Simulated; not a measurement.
# BaF2 (96 atoms) in the fluid state, part 2 of 3

Aim: follow BaF2 (96 atoms) in the fluid state with forces from DFT, and read its local order and motion.

Kohn-Sham DFT, PBE, PAW (set soft_2), plane waves.

The cell: 32 Ba and 64 F. The Brillouin zone is sampled at Γ only, in a cell whose shortest periodic width is 13 Å. Spin–orbit coupling is left out.

So far. Step 3 (Melting at 2550 K): Over the second half of 960 fs the temperature averages 2515 K with swings of 170 K r.m.s. From first frame to last F has the largest mean square displacement, 12 Å² at the end; the farthest move is 6.75 Å. By the end of the lags followed (0.48 ps), the least mobile element has a mean square displacement of 2.0 Å², too little over such short lags to show that the memory of the start is lost. The run spans 0.96 ps, too short for its means to be equilibrium values.

**4. Brought to 1700 K**

A Langevin thermostat brings the cell to the temperature of interest.

The input, input.yaml:

```yaml
crystal:
  lattice:
    - [13.1718, 0.0, 0.0]
    - [0.0, 13.1718, 0.0]
    - [0.0, 0.0, 13.1718]
  atoms:
    - { symbol: Ba, position: [0.55038, 0.67693, 0.0262] }
    - { symbol: Ba, position: [0.39431, 0.20086, 0.1613] }
    - { symbol: Ba, position: [0.12481, 0.96204, 0.73358] }
    - { symbol: Ba, position: [0.73681, 0.80045, 0.28757] }
    [... 86 atom lines left out ...]
    - { symbol: F, position: [0.85374, 0.41783, 0.53997] }
    - { symbol: F, position: [0.66884, 0.92573, 0.85963] }
    - { symbol: F, position: [0.53431, 0.04484, 0.55568] }
    - { symbol: F, position: [0.96722, 0.4238, 0.02517] }
    - { symbol: F, position: [0.75179, 0.67776, 0.15097] }
    - { symbol: F, position: [0.75122, 0.10691, 0.77328] }
kpoints:
  mp_grid: { grid: [1, 1, 1] }
hamiltonian:
  xc: pbe
scf:
  occupations: { method: fermi_dirac, width: 0.146 }
output:
  forces: true
md:
  timestep: 2
  n_steps: 520
  ensemble: nvt_langevin
  temperature: 1700
  initial_velocities: maxwell_boltzmann
  seed: 7199
```

Command:

```bash
> dft run input.yaml --threads 32 --pin off --max-ram 143360MiB --backend cuda --events-out ev --progress --plain --runs-dir out
```

Numbers of over 12 decimals in the logs are rounded to 6 here.

Log:

```text
[...]
Crystal: 96 atoms, lattice volume = 2285.259 Å³
Basis set: ecut = 420 eV, 44473 PW (Γ), exchange–correlation on 180×180×180 points (8 copies of the dense FFT grid, shifted against one another)
Bands: 491, of which v1, the nominal top of the filled ones, is band 384 counted from 1 (383 counted from 0)
Symmetry: 1 space group operations
k-points: 1
[...]
SCF iter   1: F=—  HF=-242269.038697 eV  |F-HF|=—  |Δ(HF+E_count)|=         —  Δρ=1.88e-3  dr2=1.42e-1  ethr=1.77e-3  ⟨swp⟩=11.0  Hψ=3105  notcnv=0
[...]
SCF iter   2: F=—  HF=-242269.029868 eV  |F-HF|=—  |Δ(HF+E_count)|=   8.83e-3  Δρ=1.05e-3  dr2=4.54e-2  ethr=1.85e-5  ⟨swp⟩=2.0  Hψ=749  notcnv=0
[...]
SCF iter   9: F=-242269.032864 eV  HF=-242269.032864 eV  |F-HF|=1.38e-8  |Δ(HF+E_count)|=   3.67e-9  Δρ=1.77e-6  dr2=8.99e-8  ethr=1.25e-11  ⟨swp⟩=3.0  Hψ=2038  notcnv=0
SCF 1 converged in 9 iterations: F = -242269.032864 eV  dr2 = 8.99e-8
[...]
md step     0: t =     0.00 fs  T =  1682.3 K  F+E_penalty+E_count = -242269.03286436 eV  E_kin = 20.875490 eV  (9 SCF iters)
[... from here on, the SCF cycles and remarks between the steps are left out ...]
md step    24: t =    48.00 fs  T =  2013.5 K  F+E_penalty+E_count = -242275.41551853 eV  E_kin = 24.986017 eV  (7 SCF iters)
md step    54: t =   108.00 fs  T =  1720.8 K  F+E_penalty+E_count = -242276.40268535 eV  E_kin = 21.353393 eV  (7 SCF iters)
md step    84: t =   168.00 fs  T =  1558.0 K  F+E_penalty+E_count = -242276.52187703 eV  E_kin = 19.333451 eV  (7 SCF iters)
md step   114: t =   228.00 fs  T =  1692.9 K  F+E_penalty+E_count = -242276.88979631 eV  E_kin = 21.006926 eV  (7 SCF iters)
md step   144: t =   288.00 fs  T =  1736.6 K  F+E_penalty+E_count = -242278.45961396 eV  E_kin = 21.549752 eV  (7 SCF iters)
md step   174: t =   348.00 fs  T =  1773.1 K  F+E_penalty+E_count = -242278.84029090 eV  E_kin = 22.001992 eV  (7 SCF iters)
md step   204: t =   408.00 fs  T =  1857.7 K  F+E_penalty+E_count = -242279.05674982 eV  E_kin = 23.052018 eV  (7 SCF iters)
md step   234: t =   468.00 fs  T =  1663.7 K  F+E_penalty+E_count = -242277.96099145 eV  E_kin = 20.644532 eV  (7 SCF iters)
md step   264: t =   528.00 fs  T =  1648.5 K  F+E_penalty+E_count = -242280.54456129 eV  E_kin = 20.456680 eV  (7 SCF iters)
md step   294: t =   588.00 fs  T =  1725.6 K  F+E_penalty+E_count = -242279.51781475 eV  E_kin = 21.413288 eV  (7 SCF iters)
md step   324: t =   648.00 fs  T =  1666.9 K  F+E_penalty+E_count = -242280.26370298 eV  E_kin = 20.684773 eV  (7 SCF iters)
md step   354: t =   708.00 fs  T =  1614.0 K  F+E_penalty+E_count = -242276.55981640 eV  E_kin = 20.028073 eV  (7 SCF iters)
md step   384: t =   768.00 fs  T =  1781.7 K  F+E_penalty+E_count = -242275.18281782 eV  E_kin = 22.108607 eV  (7 SCF iters)
md step   396: t =   792.00 fs  T =  1678.4 K  F+E_penalty+E_count = -242274.65355314 eV  E_kin = 20.827244 eV  (7 SCF iters)
md step   402: t =   804.00 fs  T =  1666.8 K  F+E_penalty+E_count = -242274.54245851 eV  E_kin = 20.682740 eV  (7 SCF iters)
md step   408: t =   816.00 fs  T =  1725.6 K  F+E_penalty+E_count = -242275.09300821 eV  E_kin = 21.412826 eV  (7 SCF iters)
md step   414: t =   828.00 fs  T =  1597.0 K  F+E_penalty+E_count = -242276.97493550 eV  E_kin = 19.817721 eV  (7 SCF iters)
md step   420: t =   840.00 fs  T =  1622.7 K  F+E_penalty+E_count = -242276.72529281 eV  E_kin = 20.136044 eV  (9 SCF iters)
md step   426: t =   852.00 fs  T =  1542.0 K  F+E_penalty+E_count = -242275.79566340 eV  E_kin = 19.134020 eV  (7 SCF iters)
md step   432: t =   864.00 fs  T =  1557.8 K  F+E_penalty+E_count = -242276.58041770 eV  E_kin = 19.330445 eV  (7 SCF iters)
md step   438: t =   876.00 fs  T =  1659.7 K  F+E_penalty+E_count = -242277.40933350 eV  E_kin = 20.595181 eV  (7 SCF iters)
md step   444: t =   888.00 fs  T =  1686.2 K  F+E_penalty+E_count = -242277.37139220 eV  E_kin = 20.923606 eV  (7 SCF iters)
md step   450: t =   900.00 fs  T =  1628.4 K  F+E_penalty+E_count = -242277.68680822 eV  E_kin = 20.206174 eV  (9 SCF iters)
[...]
md step   486: t =   972.00 fs  T =  1695.9 K  F+E_penalty+E_count = -242278.39215896 eV  E_kin = 21.044551 eV  (7 SCF iters)
md step   492: t =   984.00 fs  T =  1929.5 K  F+E_penalty+E_count = -242281.40436163 eV  E_kin = 23.943520 eV  (7 SCF iters)
md step   498: t =   996.00 fs  T =  1797.7 K  F+E_penalty+E_count = -242280.71612853 eV  E_kin = 22.307656 eV  (7 SCF iters)
md step   504: t =  1008.00 fs  T =  1684.6 K  F+E_penalty+E_count = -242279.24981324 eV  E_kin = 20.904502 eV  (7 SCF iters)
md step   510: t =  1020.00 fs  T =  1935.3 K  F+E_penalty+E_count = -242280.30242431 eV  E_kin = 24.015271 eV  (8 SCF iters)
md step   516: t =  1032.00 fs  T =  1824.0 K  F+E_penalty+E_count = -242280.24393624 eV  E_kin = 22.633879 eV  (7 SCF iters)
md step   519: t =  1038.00 fs  T =  1779.9 K  F+E_penalty+E_count = -242279.36113824 eV  E_kin = 22.086116 eV  (7 SCF iters)
md step   520: t =  1040.00 fs  T =  1808.9 K  F+E_penalty+E_count = -242279.05918810 eV  E_kin = 22.446046 eV  (9 SCF iters)
SCF converged after 9 iterations
Free energy (F): -242279.059188 eV
[...]
Internal energy: -242279.059176 eV  (E = F + TS)
E sigma→0 (E₀):  -242279.059182 eV
Entropy (-TS):   -0.000012 eV (-0.000 meV/atom)
Fermi energy:    4.992485 eV
[...]
--- Forces (eV/Å), atoms counted from 1 ---
[... 96 lines of forces left out ...]
  max |Σ_I F_I| component: 9.93e-5 eV/Å
--- MD trajectory: 520 steps, t = 0.0 → 1040.0 fs ---
[...]
```

Wall time 3.4 min (1 × NVIDIA GB200 with 32 threads of Arm Neoverse V2, shared host); peak memory 1.3 GiB.

That memory is the host's.

Rows from the run:

```tsv
time (fs)	T (K)	potential (meV/atom)
0.0	1682	0.0
72.0	1897	-70.5
144.0	1477	-82.4
204.0	1565	-73.2
288.0	1737	-98.2
348.0	1773	-102.2
420.0	1857	-93.0
492.0	1601	-107.6
564.0	1496	-97.2
624.0	1445	-83.8
696.0	1655	-86.3
756.0	1844	-71.5
840.0	1623	-80.1
900.0	1628	-90.1
972.0	1696	-97.5
1040.0	1809	-104.4
```

Mean square displacement from the first frame to the last: Ba 1.6 Å², F 5.8 Å².

Mean square displacement against time lag:

```tsv
time lag (fs)	Ba (Å²)	F (Å²)
2	1.3e-4	8.8e-4
22	0.0140	0.0939
44	0.0500	0.293
66	0.0988	0.486
88	0.153	0.631
108	0.203	0.736
130	0.258	0.840
152	0.311	0.943
174	0.363	1.05
196	0.413	1.15
216	0.456	1.25
238	0.502	1.36
260	0.545	1.46
282	0.587	1.57
304	0.630	1.67
324	0.669	1.77
346	0.713	1.87
368	0.759	1.98
390	0.807	2.08
412	0.858	2.18
432	0.905	2.27
454	0.957	2.37
476	1.01	2.48
498	1.06	2.59
520	1.10	2.69
```

From 417 steps of 2.0 fs, resolution about 40 cm-1. Vibrational density of states against wavenumber; read off at these points; values in 1e-3 per cm⁻¹:

```tsv
wavenumber (cm⁻¹)	Ba	F
0.0	1.54	1.08
40.0	1.68	1.05
50.0	1.59	1.04
100.0	1.41	1.29
150.0	0.931	1.75
200.0	0.53	2.08
220.0	0.422	2.16
250.0	0.311	2.05
300.0	0.221	1.46
350.0	0.164	0.979
400.0	0.0932	0.524
450.0	0.0703	0.342
500.0	0.0675	0.212
550.0	0.0496	0.144
600.0	0.0426	0.116
650.0	0.0321	0.0888
700.0	0.0239	0.0773
750.0	0.0183	0.0593
800.0	0.0165	0.0396
850.0	0.0142	0.0354
900.0	0.0126	0.0309
950.0	0.0139	0.0288
1000.0	0.0131	0.0229
1050.0	0.0103	0.0198
1100.0	0.0103	0.0208
1150.0	0.00986	0.0189
1200.0	0.00919	0.0180
1250.0	0.00776	0.0154
1300.0	0.00723	0.0135
1350.0	0.00668	0.0123
1400.0	0.00619	0.0122
1450.0	0.00649	0.0119
```

Over the second half of 1040 fs the temperature averages 1688 K with swings of 118 K r.m.s. From first frame to last F has the largest mean square displacement, 5.8 Å² at the end; the farthest move is 4.93 Å. The vibrational density of states (Ba) has its highest peak at 40 cm⁻¹. The Langevin noise broadens this spectrum and gives it a smooth tail at high frequency. The run spans 1.04 ps, too short for its means to be equilibrium values.

**5. Liquid at 1700 K**

The hot cell is sampled with a Nosé–Hoover thermostat, which disturbs diffusion little, and with stress on.

The input, input.yaml:

```yaml
crystal:
  lattice:
    - [13.1718, 0.0, 0.0]
    - [0.0, 13.1718, 0.0]
    - [0.0, 0.0, 13.1718]
  atoms:
    - { symbol: Ba, position: [0.58098, 0.6423, 0.06527] }
    - { symbol: Ba, position: [0.41299, 0.23463, 0.21333] }
    - { symbol: Ba, position: [0.18874, 0.95013, 0.68016] }
    - { symbol: Ba, position: [0.71328, 0.80493, 0.36745] }
    [... 86 atom lines left out ...]
    - { symbol: F, position: [0.03614, 0.57696, 0.65559] }
    - { symbol: F, position: [0.79954, 0.92426, 0.92081] }
    - { symbol: F, position: [0.76082, 0.19428, 0.49102] }
    - { symbol: F, position: [0.02023, 0.40194, 0.09011] }
    - { symbol: F, position: [0.53511, 0.70706, 0.20669] }
    - { symbol: F, position: [0.63288, 0.13278, 0.87453] }
kpoints:
  mp_grid: { grid: [1, 1, 1] }
hamiltonian:
  xc: pbe
scf:
  occupations: { method: fermi_dirac, width: 0.146 }
output:
  forces: true
  stress: true
md:
  timestep: 2
  n_steps: 2180
  ensemble: nvt_nose_hoover
  temperature: 1700
  initial_velocities: maxwell_boltzmann
  seed: 5515
```

Log:

```text
[...]
Warning: output.stress: scf.convergence.dr2_threshold = 9.6e-8 eV (the default of an md: trajectory) is looser than the 9.6e-9 eV advised for a printed stress (1e-10 eV for each atom of the cell: 96). What an SCF threshold leaves in a stress goes as its square root, and in the free energy as the threshold itself, and one threshold admits the most on a small cell: [...]
[...]
Crystal: 96 atoms, lattice volume = 2285.259 Å³
Basis set: ecut = 420 eV, 44473 PW (Γ), exchange–correlation on 180×180×180 points (8 copies of the dense FFT grid, shifted against one another)
Bands: 491, of which v1, the nominal top of the filled ones, is band 384 counted from 1 (383 counted from 0)
Symmetry: 1 space group operations
k-points: 1
[...]
SCF iter   1: F=—  HF=-242279.056456 eV  |F-HF|=—  |Δ(HF+E_count)|=         —  Δρ=1.70e-3  dr2=9.19e-2  ethr=1.77e-3  ⟨swp⟩=10.0  Hψ=2754  notcnv=0
[...]
SCF iter   2: F=—  HF=-242279.054266 eV  |F-HF|=—  |Δ(HF+E_count)|=   2.19e-3  Δρ=9.44e-4  dr2=2.60e-2  ethr=1.20e-5  ⟨swp⟩=2.0  Hψ=946  notcnv=0
[...]
SCF iter   9: F=-242279.059235 eV  HF=-242279.059235 eV  |F-HF|=1.96e-8  |Δ(HF+E_count)|=   6.78e-8  Δρ=2.06e-6  dr2=8.40e-8  ethr=1.25e-11  ⟨swp⟩=3.0  Hψ=2039  notcnv=0
SCF 1 converged in 9 iterations: F = -242279.059235 eV  dr2 = 8.40e-8
[...]
md step     0: t =     0.00 fs  T =  1700.0 K  F+E_penalty+E_count = -242279.05923463 eV  E_kin = 20.875490 eV  conserved = -242258.18374480 eV  P_inst = 2.0906 GPa  (9 SCF iters)
[... from here on, the SCF cycles and remarks between the steps are left out ...]
md step   176: t =   352.00 fs  T =  1624.0 K  F+E_penalty+E_count = -242274.79306642 eV  E_kin = 19.942450 eV  conserved = -242258.17951800 eV  P_inst = 0.5335 GPa  (5 SCF iters)
md step   396: t =   792.00 fs  T =  1884.8 K  F+E_penalty+E_count = -242281.05239736 eV  E_kin = 23.144367 eV  conserved = -242258.18028743 eV  P_inst = 1.7990 GPa  (5 SCF iters)
md step   616: t =  1232.00 fs  T =  1830.9 K  F+E_penalty+E_count = -242279.85370880 eV  E_kin = 22.483225 eV  conserved = -242258.18163522 eV  P_inst = 1.0147 GPa  (5 SCF iters)
md step   836: t =  1672.00 fs  T =  1656.1 K  F+E_penalty+E_count = -242282.16079899 eV  E_kin = 20.336586 eV  conserved = -242258.18493073 eV  P_inst = 1.2056 GPa  (4 SCF iters)
md step  1056: t =  2112.00 fs  T =  1693.8 K  F+E_penalty+E_count = -242282.27882432 eV  E_kin = 20.799014 eV  conserved = -242258.18610812 eV  P_inst = 1.0616 GPa  (4 SCF iters)
md step  1276: t =  2552.00 fs  T =  1834.9 K  F+E_penalty+E_count = -242278.38795186 eV  E_kin = 22.532013 eV  conserved = -242258.18297395 eV  P_inst = 1.0543 GPa  (5 SCF iters)
md step  1496: t =  2992.00 fs  T =  1707.9 K  F+E_penalty+E_count = -242285.21129521 eV  E_kin = 20.972768 eV  conserved = -242258.18831021 eV  P_inst = 0.6575 GPa  (5 SCF iters)
md step  1716: t =  3432.00 fs  T =  1689.0 K  F+E_penalty+E_count = -242281.85759034 eV  E_kin = 20.740896 eV  conserved = -242258.18308766 eV  P_inst = 1.6578 GPa  (5 SCF iters)
md step  1914: t =  3828.00 fs  T =  1655.8 K  F+E_penalty+E_count = -242281.08641409 eV  E_kin = 20.332555 eV  conserved = -242258.17798471 eV  P_inst = 0.7556 GPa  (6 SCF iters)
md step  1936: t =  3872.00 fs  T =  1593.9 K  F+E_penalty+E_count = -242281.49933513 eV  E_kin = 19.572603 eV  conserved = -242258.18585152 eV  P_inst = 0.1101 GPa  (5 SCF iters)
md step  1958: t =  3916.00 fs  T =  1641.1 K  F+E_penalty+E_count = -242282.34307379 eV  E_kin = 20.152388 eV  conserved = -242258.18638733 eV  P_inst = 0.7321 GPa  (4 SCF iters)
md step  1980: t =  3960.00 fs  T =  1750.3 K  F+E_penalty+E_count = -242283.75071189 eV  E_kin = 21.493537 eV  conserved = -242258.18243377 eV  P_inst = 1.3592 GPa  (9 SCF iters)
md step  2002: t =  4004.00 fs  T =  1564.6 K  F+E_penalty+E_count = -242281.96242508 eV  E_kin = 19.212846 eV  conserved = -242258.18407266 eV  P_inst = 0.7281 GPa  (4 SCF iters)
md step  2024: t =  4048.00 fs  T =  1520.7 K  F+E_penalty+E_count = -242281.49047091 eV  E_kin = 18.673683 eV  conserved = -242258.18599115 eV  P_inst = 1.6564 GPa  (4 SCF iters)
md step  2046: t =  4092.00 fs  T =  1693.8 K  F+E_penalty+E_count = -242282.72521669 eV  E_kin = 20.799462 eV  conserved = -242258.18746582 eV  P_inst = 0.3666 GPa  (4 SCF iters)
md step  2068: t =  4136.00 fs  T =  1620.1 K  F+E_penalty+E_count = -242280.03511158 eV  E_kin = 19.894067 eV  conserved = -242258.18180237 eV  P_inst = 0.4761 GPa  (4 SCF iters)
md step  2090: t =  4180.00 fs  T =  1785.7 K  F+E_penalty+E_count = -242279.69158209 eV  E_kin = 21.927530 eV  conserved = -242258.18046890 eV  P_inst = 1.0043 GPa  (9 SCF iters)
md step  2112: t =  4224.00 fs  T =  1890.4 K  F+E_penalty+E_count = -242280.13176741 eV  E_kin = 23.213347 eV  conserved = -242258.18058265 eV  P_inst = 0.7972 GPa  (5 SCF iters)
md step  2134: t =  4268.00 fs  T =  1830.3 K  F+E_penalty+E_count = -242279.68291320 eV  E_kin = 22.474955 eV  conserved = -242258.18411148 eV  P_inst = 0.4120 GPa  (5 SCF iters)
md step  2156: t =  4312.00 fs  T =  1895.7 K  F+E_penalty+E_count = -242281.30542820 eV  E_kin = 23.279138 eV  conserved = -242258.18444466 eV  P_inst = 1.5665 GPa  (5 SCF iters)
md step  2178: t =  4356.00 fs  T =  1608.8 K  F+E_penalty+E_count = -242278.83398726 eV  E_kin = 19.755420 eV  conserved = -242258.18231851 eV  P_inst = 2.0102 GPa  (5 SCF iters)
md step  2179: t =  4358.00 fs  T =  1608.1 K  F+E_penalty+E_count = -242278.85699357 eV  E_kin = 19.746440 eV  conserved = -242258.18047517 eV  P_inst = 2.0058 GPa  (5 SCF iters)
md step  2180: t =  4360.00 fs  T =  1612.5 K  F+E_penalty+E_count = -242278.94342428 eV  E_kin = 19.801351 eV  conserved = -242258.17933459 eV  P_inst = 1.9886 GPa  (9 SCF iters)
SCF converged after 9 iterations
Free energy (F): -242278.943424 eV
[...]
Internal energy: -242278.943345 eV  (E = F + TS)
E sigma→0 (E₀):  -242278.943385 eV
Entropy (-TS):   -0.000079 eV (-0.001 meV/atom)
Fermi energy:    5.290632 eV
[...]
--- Forces (eV/Å), atoms counted from 1 ---
[... 96 lines of forces left out ...]
  max |Σ_I F_I| component: 6.09e-5 eV/Å
--- Stress (GPa, compression-positive) ---
        1.469355       0.156215       0.665163
        0.156215       0.881734      -0.279595
        0.665163      -0.279595       0.808838
  P = ⅓ Tr σ = 1.0533 GPa (10.533 kbar)
--- MD trajectory: 2180 steps, t = 0.0 → 4360.0 fs ---
[...]
conserved energy: peak-to-peak 1.851e-2 eV (1.928e-4 eV/atom) over 4360.0 fs
```

It took 14 min on 1 × NVIDIA GB200 with 32 threads; peak memory 1.3 GiB.

That memory is the host's.

The program notes that the SCF threshold is loose for the stress.

Rows from the run:

```tsv
time (fs)	T (K)	potential (meV/atom)	conserved (meV/atom)
0.0	1700	0.0	0.00
308.0	1759	42.9	0.04
572.0	1532	1.2	-0.02
880.0	1602	-41.9	-0.01
1144.0	1772	-19.5	-0.03
1452.0	1647	-31.5	-0.04
1716.0	1794	-27.3	0.02
2024.0	1802	-15.8	0.00
2332.0	1733	-18.4	0.03
2652.0	1598	-20.3	-0.03
2948.0	1583	-35.4	-0.01
3222.0	1767	-31.6	-0.01
3520.0	1559	-15.3	0.00
3790.0	1817	-22.1	0.05
4092.0	1694	-38.2	-0.04
4360.0	1613	1.2	0.05
```

Mean square displacement from the first frame to the last: Ba 8.6 Å², F 34 Å².

Mean square displacement against time lag:

```tsv
time lag (fs)	Ba (Å²)	F (Å²)
2	1.3e-4	8.8e-4
92	0.218	0.879
182	0.590	1.58
274	0.932	2.28
364	1.21	2.93
454	1.46	3.57
546	1.67	4.22
636	1.85	4.88
728	2.00	5.53
818	2.13	6.17
908	2.27	6.80
1000	2.44	7.45
1090	2.60	8.11
1180	2.77	8.78
1272	2.94	9.46
1362	3.11	10.1
1454	3.29	10.8
1544	3.46	11.5
1634	3.63	12.2
1726	3.80	13.0
1816	3.93	13.8
1906	4.05	14.6
1998	4.21	15.3
2088	4.40	16.0
2180	4.63	16.8
```

The vibrational density of states has structure finer than the step of the table below, so its rows give means over 50 cm⁻¹, whole bins alone (the curve runs from 0 to 1496 cm⁻¹). Peaks (cm⁻¹: height): Ba 33.5: 3.8; F 71.7: 2.22, 167.3: 2.74.

From 1745 steps of 2.0 fs, resolution about 10 cm-1. The vibrational density of states by wavenumber; means over each step; values in 1e-3 per cm⁻¹:

```tsv
wavenumber (cm⁻¹)	Ba	F
50	3.01	1.63
100	1.52	2.15
150	0.638	2.49
200	0.278	2.42
250	0.137	1.71
300	0.0747	1.12
350	0.0512	0.683
400	0.0225	0.331
450	0.0121	0.146
500	0.00796	0.0833
550	0.00448	0.0414
600	0.00305	0.0254
650	0.00172	0.0138
700	0.00119	0.00810
750	7.5e-4	0.00485
800	3.8e-4	0.00296
850	2.6e-4	0.00161
900	1.6e-4	0.00112
950	1.1e-4	7.3e-4
1000	6.6e-5	4.5e-4
1050	4.0e-5	2.7e-4
```

Over the second half of 4360 fs the temperature averages 1714 K with swings of 157 K r.m.s. The conserved energy stays within 0.19 meV/atom, peak to peak. From first frame to last F has the largest mean square displacement, 34 Å² at the end; the farthest move is 12.15 Å. By the end of the lags followed (2.18 ps), the least mobile element has a mean square displacement of 4.6 Å², still rising in step with time, as in a fluid. The slope of the later half of the mean square displacement gives diffusion coefficients of about 3.0e-5 cm²/s (Ba) and 1.3e-4 cm²/s (F); over so short a run these are rough. The vibrational density of states (Ba) has its highest peak at 33.5 cm⁻¹. The run spans 4.36 ps, short against slow rearrangements.

**6. Local order late in the run**

The g(r) is a mean over the second half; what follows it is taken at the last frame.

Density 4.08 g/cm³, 23.80 Å³ an atom.

Mean of 14 frames. Pair distribution functions g(r), in bins of 0.1 Å:

```tsv
r (Å)	total	F-F	F-Ba	Ba-Ba
2.05	0.02	0.00	0.04	0.00
2.15	0.14	0.03	0.28	0.00
2.25	0.52	0.06	1.11	0.00
2.35	1.05	0.18	2.18	0.00
2.45	1.72	0.22	3.65	0.00
2.55	1.78	0.53	3.48	0.00
2.65	1.86	0.73	3.46	0.00
2.75	1.59	0.88	2.70	0.00
2.85	1.43	1.06	2.16	0.00
2.95	1.29	1.23	1.69	0.00
3.05	1.29	1.58	1.33	0.00
3.15	1.20	1.46	1.24	0.00
3.25	1.01	1.32	0.93	0.07
3.35	0.94	1.50	0.60	0.07
3.45	0.91	1.40	0.64	0.02
3.55	0.88	1.37	0.55	0.22
3.65	0.85	1.26	0.52	0.53
3.75	0.77	1.06	0.53	0.58
3.85	0.83	1.15	0.52	0.82
3.95	0.84	1.03	0.56	1.27
4.05	0.91	1.05	0.47	2.07
4.15	0.93	1.04	0.52	2.12
4.25	0.93	0.96	0.56	2.30
4.35	0.98	0.98	0.64	2.35
4.45	0.97	0.98	0.64	2.27
4.55	1.00	1.02	0.67	2.28
4.65	1.04	1.02	0.74	2.34
4.75	1.05	1.05	0.77	2.14
4.85	1.08	1.03	1.01	1.54
4.95	1.07	1.06	0.91	1.70
5.05	1.05	1.00	0.99	1.50
5.15	1.06	1.04	1.06	1.17
5.25	1.04	0.97	1.11	1.02
5.35	1.01	0.88	1.18	0.90
5.45	1.00	0.93	1.14	0.78
5.55	1.02	0.92	1.22	0.58
5.65	0.98	0.90	1.18	0.49
5.75	0.95	0.82	1.19	0.46
5.85	1.00	0.93	1.17	0.59
5.95	0.96	0.91	1.11	0.49
6.05	0.98	0.94	1.15	0.47
6.15	1.01	0.95	1.21	0.43
6.25	1.01	1.01	1.16	0.45
6.35	0.97	0.97	1.11	0.43
```

Bonds by pair of elements; cutoffs follow the first minimum of g(r), held within bounds set by covalent radii, and pairs that aren't listed don't count as bonded:

```tsv
pair A-B	cutoff (Å)	bonds	mean length (Å)	spread (Å)	shortest (Å)	B about A	A about B
F-Ba	3.62	219	2.79	0.351	2.08	3.42	6.84
```

How many atoms have how many bonded neighbours:

```tsv
element	mean	2	3	4	5	6	7	8	9
Ba	6.84	0	0	0	3	8	13	7	1
F	3.42	4	32	25	3	0	0	0	0
```

Bond angles, per cent of each kind in bins of 5°:

```tsv
angle (°)	Ba-F-Ba
65–70	0.4
70–75	2.1
75–80	1.4
80–85	2.9
85–90	7.5
90–95	9.3
95–100	8.9
100–105	10.7
105–110	10.4
110–115	7.9
115–120	9.3
120–125	8.2
125–130	5.0
130–135	3.6
135–140	2.9
140–145	1.4
145–150	2.5
150–155	2.5
155–160	1.4
160–165	1.1
165–170	0.4
170–175	0.4
```

Bond angles (no mean is given where the spread exceeds 20°):

```tsv
angle	count	mean (°)	spread (°)
Ba-F-Ba	280	-	-
```

Bond length by coordination (bonds to H left out):

```tsv
element	coordination	atoms	mean bond length (Å)
Ba	5	3	2.62
Ba	6	8	2.71
Ba	7	13	2.82
Ba	8	7	2.85
Ba	9	1	2.90
F	2	4	2.50
F	3	32	2.72
F	4	25	2.85
F	5	3	3.04
```

First main peaks of g(r), for some of the pairs, lie near 2.5 Å (F-Ba). By these cutoffs 41 % of Ba atoms have 7 and 50 % of F atoms have 3 bonded neighbours. Bonds at F atoms with 2 neighbours average 2.50 Å, against 3.04 Å at those with 5.

(Continued in part 3 of 3.)

[Logs are printed without paths, hosts, clocks, repeated set-up lines and the standing remarks that a program may print on its own settings, such as how far it seeks lower states.]

[Hosts, paths, dates, database ids (printed as entryN), source tags and the programs' standing remarks are cut or masked in the printed files.]
